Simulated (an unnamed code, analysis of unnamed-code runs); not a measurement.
## C (Fd-3m):NVH (−1), local modes and isotope shifts

Which modes are local to NVH in C (Fd-3m), and how do they shift with mass?

Calculated with the unnamed code; plane-wave PAW DFT, r2SCAN; finite-displacement force constants among the atoms nearest to a defect, the others at rest.

### 1. The starting structure

The cell holds 64 atoms: 62 C, 1 N and 1 H. Its edges and angles: a = 7.121 Å, b = 7.121 Å, c = 7.121 Å, α = 90.0°, β = 90.0°, γ = 90.0°. It derives from C (space group Fd-3m). Nearest the centre at fractional (0.500, 0.500, 0.500): H64 at 0.59 Å, C23 at 1.66 Å, C38 at 1.66 Å, C60 at 1.67 Å, N16 at 1.70 Å, C34 at 2.48 Å, C57 at 2.49 Å, C44 at 2.51 Å. The cell carries charge −1.

The cell's shortest repeat is 7.1 Å.

### 2. Vibrational modes, charge −1, moment 1

Displacing only the atoms next to the defect is far cheaper than the whole cell and serves for modes that stay there; each atom costs up to six self-consistent solves.

The 11 atoms nearest to the defect's starting centre are displaced in turn, the others stay at rest.

The choice cuts a shell of neighbours at 2.52 Å, so modes on the outermost atoms depend on the cut, which can also split degenerate modes.

phon.qm1_M1/input.yaml

```yaml
crystal:
  lattice:
    - [7.1205178, 0.0, 0.0]
    - [0.0, 7.1205178, 0.0]
    - [0.0, 0.0, 7.1205178]
  atoms:
    - { symbol: C, position: [-0.00035013714, 0.00084156945, 0.00036496184] }
    - { symbol: C, position: [0.00051634115, 0.25082241333, 0.2511061835] }
    - { symbol: C, position: [0.25007360578, 0.00239737051, 0.2510480244] }
    - { symbol: C, position: [0.25012901633, 0.25085426909, 0.00149714055] }
    - { symbol: C, position: [0.12521597564, 0.12629272777, 0.12601349752] }
    - { symbol: C, position: [0.1260445406, 0.37745459375, 0.37692208481] }
    - { symbol: C, position: [0.37625739597, 0.12824881703, 0.3776106076] }
    - { symbol: C, position: [0.37531853604, 0.3771819534, 0.12653306676] }
    - { symbol: C, position: [0.00012269093, 0.00094644821, 0.50028437078] }
    - { symbol: C, position: [-0.0012837043, 0.25075680756, 0.75044577552] }
    - { symbol: C, position: [0.25012671964, -0.00029116458, 0.75035121116] }
    - { symbol: C, position: [0.24941038515, 0.25099006329, 0.50586091125] }
    - { symbol: C, position: [0.1234959956, 0.1243379609, 0.62555371812] }
    - { symbol: C, position: [0.12349207431, 0.37564759798, 0.87686839304] }
    - { symbol: C, position: [0.3750998569, 0.12451086635, 0.87670235519] }
    - { symbol: "N", position: [0.36157629596, 0.36339181177, 0.63780651042] }
    - { symbol: C, position: [0.00012775929, 0.50092073792, 0.00026384723] }
    - { symbol: C, position: [-0.00063587553, 0.75107032197, 0.25013267339] }
    - { symbol: C, position: [0.24800484333, 0.50306036521, 0.24873378915] }
    - { symbol: C, position: [0.25007049204, 0.75015300051, -0.00118258382] }
    - { symbol: C, position: [0.12382823445, 0.62538100519, 0.12387595771] }
    - { symbol: C, position: [0.12382007566, 0.8773374229, 0.37582016813] }
    - { symbol: C, position: [0.36579231183, 0.63478967058, 0.36641714904] }
    - { symbol: C, position: [0.37579916895, 0.87740928388, 0.12379700604] }
    - { symbol: C, position: [-0.00054019153, 0.50099484032, 0.50021070973] }
    - { symbol: C, position: [0.00051536721, 0.75010343396, 0.75038815879] }
    - { symbol: C, position: [0.24941630058, 0.49534480757, 0.75021294971] }
    - { symbol: C, position: [0.24799261375, 0.75248559778, 0.49814065398] }
    - { symbol: C, position: [0.12604531164, 0.62428077437, 0.62375362639] }
    - { symbol: C, position: [0.12522452342, 0.87519135577, 0.87491472931] }
    - { symbol: C, position: [0.37626448685, 0.62359947848, 0.87296061745] }
    - { symbol: C, position: [0.37531613396, 0.87468020103, 0.62402873247] }
    - { symbol: C, position: [0.49997807467, 0.00107319409, 0.00013985983] }
    - { symbol: C, position: [0.50185618898, 0.25424211216, 0.25341178067] }
    - { symbol: C, position: [0.74974363477, 0.00074593747, 0.25069549972] }
    - { symbol: C, position: [0.74880944947, 0.25126981936, -0.00070718938] }
    - { symbol: C, position: [0.62441025747, 0.12562166465, 0.12475902066] }
    - { symbol: C, position: [0.63806952158, 0.36720669565, 0.36663856183] }
    - { symbol: C, position: [0.87642316823, 0.12446601973, 0.37635030499] }
    - { symbol: C, position: [0.87622331925, 0.37690958456, 0.12379707868] }
    - { symbol: C, position: [0.49988803811, 0.00107019271, 0.50017213018] }
    - { symbol: C, position: [0.49425612531, 0.25142928331, 0.7497832829] }
    - { symbol: C, position: [0.748818056, 0.00190974532, 0.74993556572] }
    - { symbol: C, position: [0.74976830014, 0.25208747963, 0.49811609906] }
    - { symbol: C, position: [0.62284630593, 0.12811787406, 0.62375656854] }
    - { symbol: C, position: [0.62284607292, 0.37745048895, 0.87309041945] }
    - { symbol: C, position: [0.87399023735, 0.12612512044, 0.87508578975] }
    - { symbol: C, position: [0.87432611131, 0.37613013185, 0.62508183319] }
    - { symbol: C, position: [0.49989074675, 0.50103845363, 0.00013902317] }
    - { symbol: C, position: [0.49792954955, 0.75268875681, 0.24852691934] }
    - { symbol: C, position: [0.74996949536, 0.49915977432, 0.25104785524] }
    - { symbol: C, position: [0.74975040203, 0.75051024603, 0.00046434277] }
    - { symbol: C, position: [0.62414715693, 0.62567947829, 0.12586219449] }
    - { symbol: C, position: [0.6241453726, 0.87534684398, 0.375528027] }
    - { symbol: C, position: [0.87471574423, 0.6259192224, 0.37528882404] }
    - { symbol: C, position: [0.87448034182, 0.87578298558, 0.12542723538] }
    - { symbol: C, position: [0.50186580256, 0.74780366341, 0.7469730839] }
    - { symbol: C, position: [0.74977080436, 0.50309380471, 0.7491201339] }
    - { symbol: C, position: [0.74996627141, 0.75015549743, 0.50204992678] }
    - { symbol: C, position: [0.63805483931, 0.63454835043, 0.63398175804] }
    - { symbol: C, position: [0.62440961781, 0.87645088194, 0.87558387337] }
    - { symbol: C, position: [0.87642576555, 0.6248539371, 0.87674059675] }
    - { symbol: C, position: [0.87622299551, 0.87740384453, 0.62429116527] }
    - { symbol: H, position: [0.45357642262, 0.54950309978, 0.45181194591] }
  host:
    repeats: [2, 2, 2]
    atoms:
      - { symbol: C, position: [0.0, 0.0, 0.0] }
      - { symbol: C, position: [0.0, 0.5, 0.5] }
      # ... 6 more atoms of the perfect host
total_charge: -1
basis:
  ecutwfc: 500
  xc_grid: 2
hamiltonian:
  xc: r2scan
kpoints:
  mp_grid: { grid: [1, 1, 1] }
magnetization:
  spin_polarized: true
  initial_magnetization: 1
  spin_locking: { lock_magnetization: hard }
scf:
  occupations: { method: fermi_dirac, width: 0.01 }
  max_iter: 60
output: {}
checkpoint:
  read: "../qm1_M1.relax_smeared.run"
  write: "../phon.qm1_M1.run"
  compress: false
  write_wavefunctions: false
  write_every: 100000
phonons:
  supercell: [1, 1, 1]
  displaced_sites: [15, 22, 33, 37, 41, 43, 50, 56, 57, 59, 63]
```

Run with:

```bash
> dft run input.yaml --threads 4 --pin off --max-ram 8478MiB --backend cpu --events-out ev --progress --plain --runs-dir out
```

Numbers of over 12 decimals in the logs are rounded to 6 here.

Output:

```text
[... repeated set-up lines and file paths are left out, and long positions are rounded to six places ...]
Warning: basis.xc_grid 2: finite-displacement phonons take 5 at the least, and a number is run as typed, so the frequencies can be off [figures from the program's tests cut]
Warning: This run holds its total moment fixed (magnetization.spin_locking.lock_magnetization: hard) and mixes its density by anderson or broyden (scf.mixing.algorithm, typed or taken by auto). [...]
Engine: dft, aarch64-unknown-linux-gnu
Pseudopotentials: kind: paw
Pseudopotential: C, paw, valence charge 4, recommended cutoff 500 eV (meta_gga), C.paw
Pseudopotential: N, paw, valence charge 5, recommended cutoff 500 eV (meta_gga), N.paw
Pseudopotential: H, paw, valence charge 1, recommended cutoff 500 eV (meta_gga), H.paw
Functional definition: r2SCAN
  parameter k0 = 0.174
  parameter k1 = 0.065
  parameter a1 = 4.9479
  exchange = r2scan_x(k0 = k0, k1 = k1, a1 = a1)
  correlation = r2scan_c
Crystal: 64 atoms, lattice volume = 361.023 Å³
Basis set: ecut = 500 eV, 9093 PW (Γ), exchange–correlation on 108×108×108 points (8 copies of the dense FFT grid, shifted against one another)
Bands: 192, of which v1, the nominal top of the filled ones, is band 128 counted from 1 (127 counted from 0)
Symmetry: 1 space group operations
k-points: 1
Non-local potential: C, projectors of the file, l = 0: 2, l = 1: 2, l = 2: 1
Non-local potential: N, projectors of the file, l = 0: 2, l = 1: 2, l = 2: 1
Non-local potential: H, projectors of the file, l = 0: 2, l = 1: 1
PAW form: soft (Blöchl's): semilocal exchange-correlation on the pseudo side does not see the compensation charge
PAW frozen core: C, regenerated for the run's functional (the file was generated under x = pbe(κ = 0.804, μ = 0.219515), c = pbe(β = 0.066725))
PAW frozen core: N, regenerated for the run's functional (the file was generated under x = pbe(κ = 0.804, μ = 0.219515), c = pbe(β = 0.066725))
PAW one-centre angular grid: C, 302 points (default); XC on 239 of its mesh's 2573 points in the sphere
PAW one-centre angular grid: N, 302 points (default); XC on 160 Gauss nodes
PAW one-centre angular grid: H, 302 points (default); XC on 160 Gauss nodes
Initial density: read from a saved state, or passed on in memory by an earlier SCF of this step, an earlier step, the calling program or the single point that the run made first
Stability of the state it starts from, as read at its close in the collinear treatment: not read, because the mixer in use, unlike msr1, does not test its closes by its own steps (another_mixer); its run was given moments
Starting moments: Σ|m| = 1 μB on 64 of 64 sites; this step starts from the density that it was given
Initial wavefunctions: those read from a saved state, or passed on in memory by an earlier step or the calling program
Functional: x = r2scan, c = r2scan; τ floored in thin density (d = 2e-4 eV/Å³)
iter 1 solved again at ethr=1.00e-12 eV; its pass at ethr=3.10e-3 eV (dr2=1.99e-9 eV) is discarded
SCF iter   1: F=—  HF=-15971.831287 eV  |F-HF|=—  |Δ(HF+E_count)|=         —  Δρ=4.77e-7 (↑4.04e-7 ↓4.77e-7)  dr2=1.99e-9  dr2_τ=1.63e-11  dr2_m=2.81e-11  M=1.000 μB ∫|m|=1.271 μB  β_m=1.20  ethr=1.00e-12  ⟨swp⟩=2.0  Hψ=1307  notcnv=0
preconditioner: auto → Resta (q_TF=auto, 2.575 Å⁻¹)  ε∞=4.0  [insulator: Δε(μ)=1.373 eV  Ē_g=18.160 eV  σ=0.010 eV  W_gap=1.00  n_scr=92 (ndim 8)  ℏωp=31.2 eV  f_vac=0.000  D(μ)=0.00/eV (n_scr^D=0)  ε∞_Penn≈4.0]
spin=Collinear: Resta preconditioning applied to the charge; magnetization (m = ρ↑ − ρ↓) channel mixes plain (no charge-response kernel on spin).
SCF iter   2: F=—  HF=-15971.831287 eV  |F-HF|=—  |Δ(HF+E_count)|=  1.75e-10  Δρ=3.32e-7 (↑3.14e-7 ↓3.32e-7)  dr2=1.05e-9  dr2_τ=8.60e-12  dr2_m=2.85e-12  M=1.000 μB ∫|m|=1.271 μB  β_m=1.20  ethr=1.00e-12  ⟨swp⟩=2.0  Hψ=390  notcnv=0  κ⁻¹=1.0e0(r=1)
[...]
SCF 67 converged in 12 iterations: F = -15971.831139 eV  dr2 = 2.24e-12
[...]
SCF 68 converged in 7 iterations: F = -15971.831153 eV  dr2 = 1.36e-12
SCF converged after 2 iterations
Stability not checked: this state was not tested for a lower state beside it, because the mixer in use, unlike msr1, does not test its closes by its own steps (another_mixer; see scf.mixing.algorithm and scf.lower_state_search)
Magnetization: 1.0000 μB (128.0000 up, 127.0000 down)
Absolute magnetization: 1.2718 μB (∫|ρ↑−ρ↓|, with the PAW one-centre terms)
Spin contamination: 0.0096 ħ² per cell (⟨S²⟩ above its minimum at these occupations)
Per-site moments (μB) at R_I (Å): [(0.000557388, 0.636418), (-0.00117955, 0.634777), (-0.000469773, 0.633874), [... 61 left out ...]
Free energy (F): -15971.831287 eV
Harris-Foulkes:  -15971.831287 eV  (|F-HF|=7.28e-12)
Internal energy: -15971.831287 eV  (E = F + TS)
E sigma→0 (E₀):  -15971.831287 eV
Fermi energy:    15.607635 (↑ 16.295011, ↓ 15.584575) eV
--- Per-component energies (eV) ---
  E_band       = 937.287105
  E_kinetic    = 5922.736361
  E_local      = -4114.533485  (includes V_loc(G=0)·N_el)
  E_nonlocal   = 1681.883027
  E_hartree    = 942.469795
  E_xc         = -3055.553877
  E_vxc        = -4225.842672  (∫ρ·V_xc dr)
  E_paw        = -6380.206019  (= ΣΔE_a)
  E_vpaw       = -435.725864  (= ΣTr[D̂ρ^β])
  E_aug_tail   = -0.000215  (compensation charges beyond the density's cutoff)
  E_vtau       = 223.830357  (kinetic-family band-sum trace: ∫τ·v_τ [+ j·A + Jᵃ·Aᵃ] dr)
  E_ewald      = -10967.061337
  E_core_change = -1.565536  (= ΣΔE_core)
  E_smearing   = -0.000000  (= −TS)
  E_closure    = -0.000000  (closes the sum)
  E_deformation_potential = -21.395444  (in the stress; not in F)
  Σ components = -15971.831287   (vs F -15971.831287, Δ=0.00e0)
--- Forces (eV/Å), atoms counted from 1 ---
  atom   1  C     -0.00159418     0.00123623    -0.00067281
  atom   2  C      0.00160069    -0.00116336    -0.00011421
  [... 13 atoms left out ...]
  atom  16  N     -0.00200797    -0.00408694     0.00572449
  [... 6 atoms left out ...]
  atom  23  C      0.00029492     0.00083010     0.00421507
  [... 10 atoms left out ...]
  atom  34  C      0.00153501    -0.00374476    -0.00160820
  [... 3 atoms left out ...]
  atom  38  C     -0.00113296     0.00229699     0.00452031
  [... 3 atoms left out ...]
  atom  42  C     -0.00099527     0.00169404    -0.00374172
  [... 1 atom left out ...]
  atom  44  C      0.00236838    -0.00303939    -0.00172875
  [... 12 atoms left out ...]
  atom  57  C     -0.00042157    -0.00043700     0.00125538
  atom  58  C      0.00145593     0.00159158     0.00289485
  [... 1 atom left out ...]
  atom  60  C     -0.00027628    -0.00102788     0.00078398
  [... 3 atoms left out ...]
  atom  64  H     -0.00347226    -0.00038289    -0.00333016
  max |Σ_I F_I| component: 3.26e-3 eV/Å
--- Band table (eV) ---
  k-point 0 ↑: bands = ["-9.7594", "-8.1371", "-7.3479", "-7.3356", [... 184 left out ...] "24.4321", "24.5089", "24.5141", "24.5648"]
  k-point 0 ↓: bands = ["-9.7475", "-8.1298", "-7.3377", "-7.3259", [... 184 left out ...] "24.4581", "24.5410", "24.5446", "24.5951"]
--- Phonons: 66 displaced members + reference (amplitude 0.0025 Å, Σ member SCF iterations 595) ---
  symmetry images taken by strict's conditions (phonons.symmetry_images: auto; settled by no image being taken that strict refuses)
  force constants formed among 11 of 64 sites (N 15, C 22, C 33, C 37, C 41, C 43, C 50, C 56, C 57, C 59, H 63); the other 53 at rest. The modes move the named sites alone.
  the frequencies, the zero-point energy and the sums are of the block with the acoustic sum rule laid on its rows. Row sums over every site: 2.0e-1 eV/Å² at the most
  transpose residual: 2.8e-4 eV/Å²
  largest component of a force at the reference: 5.7e-3 eV/Å on a named site, 3.4e-3 eV/Å on a site at rest
  frequencies among the named sites at Γ of the cell (cm⁻¹): 614.35 635.63 671.97 706.95 708.55 733.33 793.73 854.81 870.99 883.83 920.52 941.21 946.29 953.38 966.03 969.44 971.32 987.00 1015.17 1066.06 1072.21 1079.07 1084.60 1103.25 1111.58 1122.55 1212.19 [...]
  unstable modes among the named sites: 0
  frequencies as built, with no sum rule (cm⁻¹): 615.22 635.45 671.56 708.18 709.49 734.11 793.58 854.69 870.86 883.72 920.56 941.18 946.20 953.48 965.76 969.35 971.08 987.09 1015.13 1066.13 1072.25 1079.10 1084.61 1103.30 1111.62 1122.61 1212.31 1265.68 [...]
  zero-point energy: 2.155889 eV/cell   skipped modes (ω ≤ 0): 0
  not written: the harmonic force-constant file, the file of eigenvectors (these modes' are written with the force constants), the density of states and the dispersion, which are of every site
```

The job ended after 10 min (4 threads of Arm Neoverse V2, shared host; peak memory 0.97 GiB).

Frequencies (cm⁻¹): 614, 636, 672, 707, 709, 733, 794, 855, 871, 884, 921, 941, 946, 953, 966, 969, 971, 987, 1015, 1066, 1072, 1079, 1085, 1103, 1112, 1123, 1212, 1265, 1281, 1308, 1345, 1369, 3213.

The highest modes, neighbours within 0.3 cm⁻¹ together, with the atoms that hold the largest share of the mass-weighted motion:

| mode (cm⁻¹) | modes | mostly on | share |
| --- | --- | --- | --- |
| 3213 | 1 | H64 | 0.93 |
| 1369 | 1 | H64 | 0.83 |
| 1345 | 1 | H64 | 0.80 |
| 1308 | 1 | 4 C atoms | 0.99 |
| 1281 | 1 | 3 C atoms | 1.00 |
| 1265 | 1 | 4 C atoms | 1.00 |
| 1212 | 1 | 3 C atoms | 0.99 |
| 1123 | 1 | C42 | 0.57 |
| 1112 | 1 | C42 | 0.62 |
| 1103 | 1 | 6 C atoms | 0.96 |
| 1085 | 1 | 5 C atoms | 0.94 |
| 1079 | 1 | 6 C atoms | 0.99 |

Displacements in the mode at 3213 cm⁻¹, the longest set to 1:

| atom | x | y | z |
| --- | --- | --- | --- |
| H64 | -0.56 | 0.59 | -0.59 |
| C23 | 0.05 | -0.05 | 0.05 |

The same force constants with one atom's mass changed (harmonic; one of equivalent atoms and modes; a selection: the three modes with most weight on each atom were tried, and rows pass where the shift fits the atom's share). 0.113 u is the muon, whose zero-point motion makes the harmonic value poor.

| atom | mass (u) | new mass (u) | mode (cm⁻¹) | with the new mass (cm⁻¹) | old over new |
| --- | --- | --- | --- | --- | --- |
| C38 | 12.011 | 13.003 | 1308 | 1282 | 1.020 |
| C38 | 12.011 | 13.003 | 1265 | 1240 | 1.020 |
| C23 | 12.011 | 13.003 | 966 | 935 | 1.033 |
| C23 | 12.011 | 13.003 | 884 | 854 | 1.035 |
| C38 | 12.011 | 13.003 | 614 | 598 | 1.028 |
| C38 | 12.011 | 14.003 | 1265 | 1220 | 1.037 |
| C23 | 12.011 | 14.003 | 884 | 829 | 1.066 |
| C38 | 12.011 | 14.003 | 614 | 580 | 1.058 |
| H64 | 1.008 | 0.113 | 3212 | 9276 | 0.346 |
| H64 | 1.008 | 2.014 | 3212 | 2362 | 1.360 |
| H64 | 1.008 | 2.014 | 1345 | 1116 | 1.206 |
| H64 | 1.008 | 3.016 | 3212 | 2009 | 1.599 |

### 3. Results

```
atoms displaced      : 11
highest modes        : 3213, 1369, 1345, 1308 cm⁻¹
highest mode lies on : H64, share 0.93
```

What this shows: The highest mode among the displaced atoms lies at 3213 cm⁻¹, with a share of 0.93 on H64. More than 3 % above the host's highest zone-centre mode (1299 cm⁻¹, from a linear-response run of the host's unit cell, which may be at another functional or a lower cutoff, so it is good to some per cent) lie 3213 cm⁻¹ (H64), 1369 cm⁻¹ (H64), 1345 cm⁻¹ (H64). A mode above the host's spectrum can't spread into the crystal, and holding atoms can only lower the highest mode, so that one is local unless the host has higher modes off the zone centre. In the relaxed cell the nearest neighbours of H64 are C23 at 1.06 Å, C60 at 1.94 Å and C38 at 1.94 Å. Deuterium moves the 3212 cm⁻¹ mode to 2362 cm⁻¹, a ratio of 1.360 against √2 = 1.414 for a hydrogen on a fixed wall. These values are harmonic: anharmonicity lowers a free stretch of hydrogen by some per cent, and for hydrogen in a short hydrogen bond or a bridge it is much larger. Limits: harmonic modes at zero temperature, the far atoms held, one cell of 64 atoms sampled at the zone centre, and r2SCAN's own bond lengths, which move frequencies by a few per cent. The run warns that the grid of the exchange–correlation energy is coarse for finite displacements.

[Logs are printed without paths, hosts, clocks, repeated set-up lines and the standing remarks that a program may print on its own settings, such as how far it seeks lower states.]

[Hosts, paths, dates, database ids (printed as entryN), source tags and the programs' standing remarks are cut or masked in the printed files.]

[For some hosts the program warned that the k-mesh of the response run may be too coarse for force constants and the static dielectric constant; such warnings are not shown here.]
